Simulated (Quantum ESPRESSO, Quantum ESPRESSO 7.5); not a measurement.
**Mo(100), 5 layers against a metal electrode, stepped through the charge of the slab**

What law, if any, do the results for Mo(100), 5 layers against a metal electrode follow against the charge of the slab?

Calculated with Quantum ESPRESSO 7.5; plane-wave DFT, PBE, GBRV ultrasoft pseudopotentials.

### Step 1. Set-up

The structure is cubic, space group Im-3m (No. 229). The conventional cell has a = 3.150 Å, b = 3.150 Å, c = 3.150 Å, α = 90.00°, β = 90.00°, γ = 90.00°. Nearest to Mo lie 8 Mo at 2.73 Å.

Set-up: The slab is relaxed neutral, then held. ESM with bc3: vacuum below and a metal electrode about 6 Å above the top atoms. Cold smearing of 0.02 Ry. Charges are set per cell from the starting area. The slabs take the lattice constants of the bulk relaxed by the same program.

Members 2, 3, 4.5, 6, 7 and 8 took the same steps and show in the table alone.

### Step 2. Variable-cell relaxation of the reference

The bulk crystal is relaxed in cell and atoms; the members are built on its lattice constants.

ref.vc.in

```
&control
  prefix = 'ref.vc'
  outdir = './out'
  pseudo_dir = './pseudo'
  nstep = 40
  forc_conv_thr = 0.0003
  calculation = 'vc-relax'
/
&system
  ibrav = 0
  nat = 1
  ntyp = 1
  ecutwfc = 50
  ecutrho = 250
  occupations = 'smearing'
  smearing = 'mv'
  degauss = 0.02
/
&electrons
  conv_thr = 1e-09
  mixing_beta = 0.4
  electron_maxstep = 120
/
&ions
/
&cell
  press_conv_thr = 0.3
/
ATOMIC_SPECIES
  Mo  95.9500  mo_pbe_v1.uspp.F.UPF
CELL_PARAMETERS angstrom
  -1.57500000000000 1.57500000000000 1.57500000000000
  1.57500000000000 -1.57500000000000 1.57500000000000
  1.57500000000000 1.57500000000000 -1.57500000000000
ATOMIC_POSITIONS crystal
  Mo  0.000000000000 0.000000000000 0.000000000000
K_POINTS automatic
  18 18 18 0 0 0
```

Run with:

```
$ OMP_NUM_THREADS=1 mpirun -n 4 pw.x -nk 4 -in ref.vc.in > ref.vc.out
```

Log:

```text
Program PWSCF v.7.5 starts
[citation notice left out]

     Parallel version (MPI & OpenMP), running on       4 processor cores
     Number of MPI processes:                 4
     Threads/MPI process:                     1

     MPI processes distributed on     1 nodes
[...]
Current dimensions of program PWSCF are:
     Max number of different atomic species (ntypx) = 10
     Max number of k-points (npk) =  40000
     Max angular momentum in pseudopotentials (lmaxx) =  4
     Message from routine setup:
     using ibrav=0 with symmetry is DISCOURAGED, use correct ibrav instead

     K-points division:     npool     =       4
     Subspace diagonalization in iterative solution of the eigenvalue problem:
     a serial algorithm will be used

     G-vector sticks info
     --------------------
     sticks:   dense  smooth     PW     G-vecs:    dense   smooth      PW
     Sum         487     399    159                 7011     5017    1253

     Using Slab Decomposition

     bravais-lattice index     =            0
     lattice parameter (alat)  =       5.1551  a.u.
     unit-cell volume          =     105.4625 (a.u.)^3
     number of atoms/cell      =            1
     number of atomic types    =            1
     number of electrons       =        14.00
     number of Kohn-Sham states=           11
     kinetic-energy cutoff     =      50.0000  Ry
     charge density cutoff     =     250.0000  Ry
     scf convergence threshold =      1.0E-09
     mixing beta               =       0.4000
     number of iterations used =            8  plain     mixing
     energy convergence thresh.=      1.0E-04
     force convergence thresh. =      3.0E-04
     press convergence thresh. =      3.0E-01
     Exchange-correlation= SLA  PW   PBE  PBE
                           (   1   4   3   4   0   0   0)
     nstep                     =           40

     celldm(1)=   5.155135  celldm(2)=   0.000000  celldm(3)=   0.000000
     celldm(4)=   0.000000  celldm(5)=   0.000000  celldm(6)=   0.000000

     crystal axes: (cart. coord. in units of alat)
               a(1) = (  -0.577350   0.577350   0.577350 )
               a(2) = (   0.577350  -0.577350   0.577350 )
               a(3) = (   0.577350   0.577350  -0.577350 )

     reciprocal axes: (cart. coord. in units 2 pi/alat)
               b(1) = ( -0.000000  0.866025  0.866025 )
               b(2) = (  0.866025 -0.000000  0.866025 )
               b(3) = (  0.866025  0.866025  0.000000 )

     PseudoPot. # 1 for Mo read from file:
     ./pseudo/mo_pbe_v1.uspp.F.UPF
     Pseudo is Ultrasoft + core correction, Zval = 14.0
     Generated by new atomic code, or converted to UPF format
     Using radial grid of  889 points,  6 beta functions with:
                l(1) =   0
                l(2) =   0
                l(3) =   1
                l(4) =   1
                l(5) =   2
                l(6) =   2
     Q(r) pseudized with  6 coefficients,  rinner =    1.000   1.000   1.000
                                                       1.000   1.000

     atomic species   valence    mass     pseudopotential
     Mo               14.00    95.95000     Mo( 1.00)

     48 Sym. Ops., with inversion, found

   Cartesian axes

     site n.     atom                  positions (alat units)
         1        Mo     tau(   1) = (   0.0000000   0.0000000   0.0000000  )

     number of k points=   195  Marzari-Vanderbilt smearing, width (Ry)=  0.0200

     Number of k-points >= 100: set verbosity='high' to print them.

     Dense  grid:     7011 G-vectors     FFT dimensions: (  25,  25,  25)

     Smooth grid:     5017 G-vectors     FFT dimensions: (  24,  24,  24)

     Estimated max dynamical RAM per process >      17.39 MB

     Estimated total dynamical RAM >      64.41 MB

     Check: negative core charge=   -0.000003

     Initial potential from superposition of free atoms

     starting charge      13.9989, renormalised to      14.0000
     Starting wfcs are   13 randomized atomic wfcs

     total cpu time spent up to now is        0.5 secs

     per-process dynamical memory:    16.8 Mb

     Self-consistent Calculation

     iteration #  1     ecut=    50.00 Ry     beta= 0.40
     Davidson diagonalization with overlap
     ethr =  1.00E-02,  avg # of iterations =  3.0

     Threshold (ethr) on eigenvalues was too large:
     Diagonalizing with lowered threshold

     Davidson diagonalization with overlap
     ethr =  2.66E-04,  avg # of iterations =  2.4

     total cpu time spent up to now is        1.3 secs

     total energy              =    -139.33598954 Ry
     estimated scf accuracy    <       0.03940304 Ry

     iteration #  2     ecut=    50.00 Ry     beta= 0.40
[...]
total energy              =    -139.33899589 Ry
     estimated scf accuracy    <       0.00396301 Ry

     iteration #  3     ecut=    50.00 Ry     beta= 0.40
[...]
total energy              =    -139.33965197 Ry
     estimated scf accuracy    <       0.00037880 Ry

     iteration #  4     ecut=    50.00 Ry     beta= 0.40
[...]
total energy              =    -139.33967028 Ry
     estimated scf accuracy    <       0.00001821 Ry

     iteration #  5     ecut=    50.00 Ry     beta= 0.40
[...]
total energy              =    -139.33967646 Ry
     estimated scf accuracy    <       0.00000266 Ry

     iteration #  6     ecut=    50.00 Ry     beta= 0.40
[...]
total energy              =    -139.33967715 Ry
     estimated scf accuracy    <       0.00000030 Ry

     iteration #  7     ecut=    50.00 Ry     beta= 0.40
[...]
total energy              =    -139.33967718 Ry
     estimated scf accuracy    <       0.00000001 Ry

     iteration #  8     ecut=    50.00 Ry     beta= 0.40
[...]
total energy              =    -139.33967718 Ry
     estimated scf accuracy    <          7.2E-09 Ry

     iteration #  9     ecut=    50.00 Ry     beta= 0.40
[...]
End of self-consistent calculation

     Number of k-points >= 100: set verbosity='high' to print the bands.

     the Fermi energy is    21.4004 ev

!    total energy              =    -139.33967718 Ry
     estimated scf accuracy    <          8.4E-11 Ry
     smearing contrib. (-TS)   =      -0.00020522 Ry
[...]
iteration #  4     ecut=    50.00 Ry     beta= 0.40
[...]
End of self-consistent calculation

     Number of k-points >= 100: set verbosity='high' to print the bands.

     the Fermi energy is    21.1981 ev

!    total energy              =    -139.33974035 Ry
     estimated scf accuracy    <          9.9E-12 Ry
     smearing contrib. (-TS)   =      -0.00022295 Ry
     internal energy E=F+TS    =    -139.33951739 Ry

     The total energy is F=E-TS. E is the sum of the following terms:
     one-electron contribution =     -18.28625876 Ry
     hartree contribution      =      17.80325367 Ry
     xc contribution           =     -19.35438193 Ry
     ewald contribution        =    -119.50213037 Ry

     convergence has been achieved in   4 iterations

     Forces acting on atoms (cartesian axes, Ry/au):

     atom    1 type  1   force =     0.00000000    0.00000000    0.00000000

     Total force =     0.000000     Total SCF correction =     0.000000

     Computing stress (Cartesian axis) and pressure

          total   stress  (Ry/bohr**3)                   (kbar)     P=        0.00
   0.00000002  -0.00000000  -0.00000000            0.00       -0.00       -0.00
  -0.00000000   0.00000002  -0.00000000           -0.00        0.00       -0.00
  -0.00000000  -0.00000000   0.00000002           -0.00       -0.00        0.00

     Energy error            =      8.2E-06 Ry
     Gradient error          =      0.0E+00 Ry/Bohr
     Cell gradient error     =      2.4E-03 kbar

     bfgs converged in   3 scf cycles and   2 bfgs steps
     (criteria: energy <  1.0E-04 Ry, force <  3.0E-04 Ry/Bohr, cell <  3.0E-01 kbar)

     End of BFGS Geometry Optimization

     Final enthalpy           =    -139.3397403454 Ry

     File ./out/ref.vc.bfgs deleted, as requested
Begin final coordinates
     new unit-cell volume =    106.32638 a.u.^3 (    15.75594 Ang^3 )
     density =     10.11229 g/cm^3

CELL_PARAMETERS (angstrom)
  -1.579288514   1.579288514   1.579288514
   1.579288514  -1.579288514   1.579288514
   1.579288514   1.579288514  -1.579288514

ATOMIC_POSITIONS (crystal)
Mo               0.0000000000        0.0000000000        0.0000000000
End final coordinates

[...]
Final scf calculation at the relaxed structure.
     The G-vectors are recalculated for the final unit cell
     Results may differ from those at the preceding step.

     G-vector sticks info
     --------------------
     sticks:   dense  smooth     PW     G-vecs:    dense   smooth      PW
     Sum         487     399    159                 7011     5089    1253

     Using Slab Decomposition

     bravais-lattice index     =            0
     lattice parameter (alat)  =       5.1551  a.u.
     unit-cell volume          =     106.3264 (a.u.)^3
     number of atoms/cell      =            1
     number of atomic types    =            1
     number of electrons       =        14.00
     number of Kohn-Sham states=           11
     kinetic-energy cutoff     =      50.0000  Ry
     charge density cutoff     =     250.0000  Ry
     scf convergence threshold =      1.0E-11
     mixing beta               =       0.4000
     number of iterations used =            8  plain     mixing
     press convergence thresh. =      3.0E-01
     Exchange-correlation= SLA  PW   PBE  PBE
                           (   1   4   3   4   0   0   0)

     celldm(1)=   5.155135  celldm(2)=   0.000000  celldm(3)=   0.000000
     celldm(4)=   0.000000  celldm(5)=   0.000000  celldm(6)=   0.000000

     crystal axes: (cart. coord. in units of alat)
               a(1) = (  -0.578922   0.578922   0.578922 )
               a(2) = (   0.578922  -0.578922   0.578922 )
               a(3) = (   0.578922   0.578922  -0.578922 )

     reciprocal axes: (cart. coord. in units 2 pi/alat)
               b(1) = ( -0.000000  0.863674  0.863674 )
               b(2) = (  0.863674 -0.000000  0.863674 )
               b(3) = (  0.863674  0.863674  0.000000 )

     PseudoPot. # 1 for Mo read from file:
     ./pseudo/mo_pbe_v1.uspp.F.UPF
     Pseudo is Ultrasoft + core correction, Zval = 14.0
     Generated by new atomic code, or converted to UPF format
     Using radial grid of  889 points,  6 beta functions with:
                l(1) =   0
                l(2) =   0
                l(3) =   1
                l(4) =   1
                l(5) =   2
                l(6) =   2
     Q(r) pseudized with  6 coefficients,  rinner =    1.000   1.000   1.000
                                                       1.000   1.000

     atomic species   valence    mass     pseudopotential
     Mo               14.00    95.95000     Mo( 1.00)

     48 Sym. Ops., with inversion, found

   Cartesian axes

     site n.     atom                  positions (alat units)
         1        Mo     tau(   1) = (   0.0000000   0.0000000   0.0000000  )

     number of k points=   195  Marzari-Vanderbilt smearing, width (Ry)=  0.0200

     Number of k-points >= 100: set verbosity='high' to print them.

     Dense  grid:     7011 G-vectors     FFT dimensions: (  25,  25,  25)

     Smooth grid:     5089 G-vectors     FFT dimensions: (  24,  24,  24)

     Estimated max dynamical RAM per process >      17.48 MB

     Estimated total dynamical RAM >      64.80 MB

     Check: negative core charge=   -0.000003

     Initial potential from superposition of free atoms

     starting charge      13.9989, renormalised to      14.0000
     Starting wfcs are   13 randomized atomic wfcs

     total cpu time spent up to now is        8.8 secs

     per-process dynamical memory:    24.2 Mb

     Self-consistent Calculation

     iteration #  1     ecut=    50.00 Ry     beta= 0.40
     Davidson diagonalization with overlap
     c_bands:  1 eigenvalues not converged
     c_bands:  1 eigenvalues not converged
     c_bands:  1 eigenvalues not converged
     c_bands:  1 eigenvalues not converged
     c_bands:  1 eigenvalues not converged
     ethr =  1.00E-06,  avg # of iterations = 12.9

     total cpu time spent up to now is       10.0 secs

     total energy              =    -139.33611768 Ry
     estimated scf accuracy    <       0.03997289 Ry

[...]
iteration # 11     ecut=    50.00 Ry     beta= 0.40
[...]
End of self-consistent calculation

     Number of k-points >= 100: set verbosity='high' to print the bands.

     the Fermi energy is    21.1981 ev

!    total energy              =    -139.33975913 Ry
     estimated scf accuracy    <          9.7E-12 Ry
     smearing contrib. (-TS)   =      -0.00022294 Ry
     internal energy E=F+TS    =    -139.33953619 Ry

     The total energy is F=E-TS. E is the sum of the following terms:
     one-electron contribution =     -18.28627223 Ry
     hartree contribution      =      17.80324876 Ry
     xc contribution           =     -19.35438235 Ry
     ewald contribution        =    -119.50213037 Ry

     convergence has been achieved in  11 iterations

     Forces acting on atoms (cartesian axes, Ry/au):

     atom    1 type  1   force =     0.00000000    0.00000000    0.00000000

     Total force =     0.000000     Total SCF correction =     0.000000

     Computing stress (Cartesian axis) and pressure

          total   stress  (Ry/bohr**3)                   (kbar)     P=        0.15
   0.00000101  -0.00000000  -0.00000000            0.15       -0.00       -0.00
  -0.00000000   0.00000101  -0.00000000           -0.00        0.15       -0.00
  -0.00000000  -0.00000000   0.00000101           -0.00       -0.00        0.15

[...]
=------------------------------------------------------------------------------=
   JOB DONE.
=------------------------------------------------------------------------------=
```

Wall time 15 s (4 MPI ranks of Arm Neoverse V2, shared host); peak memory 0.23 GiB; 58 s of CPU time.

Relaxation path:

```csv
step,energy less that of the first step (eV),largest force (eV/Å),volume (Å³)
1,0.0000,0.0000,15.63
2,-0.0007,0.0000,15.80
3,-0.0009,0.0000,15.76
4,-0.0011,0.0000,15.76
```

| conventional cell, symmetrised | before | after | change |
| --- | --- | --- | --- |
| a (Å) | 3.150 | 3.159 | +0.3 % |
| b (Å) | 3.150 | 3.159 | +0.3 % |
| c (Å) | 3.150 | 3.159 | +0.3 % |
| volume (Å³/atom) | 15.63 | 15.76 | +0.8 % |

Final coordinates:

```
CELL_PARAMETERS angstrom
-1.57929 1.57929 1.57929
1.57929 -1.57929 1.57929
1.57929 1.57929 -1.57929
ATOMIC_POSITIONS crystal
Mo 0.00000 0.00000 0.00000
```

 The last row is no step: it is a fresh SCF in the final cell with a new plane-wave basis, -0 meV from the row before.

This step gave:

- free energy: -1895.8140 eV
- Fermi energy: 21.20 eV

(Part 1 of 4 ends here.)

[Logs are printed without paths, hosts, clocks, repeated set-up lines and the standing remarks that a program may print on its own settings, such as how far it seeks lower states.]

[Hosts, paths, dates, database ids (printed as entryN), source tags and the programs' standing remarks are cut or masked in the printed files.]

[Maps of the electrostatic potential energy from the unnamed code leave out the sawtooth potential of an applied field or a dipole correction, so their vacuum need not be flat; planar profiles and work functions include it.]
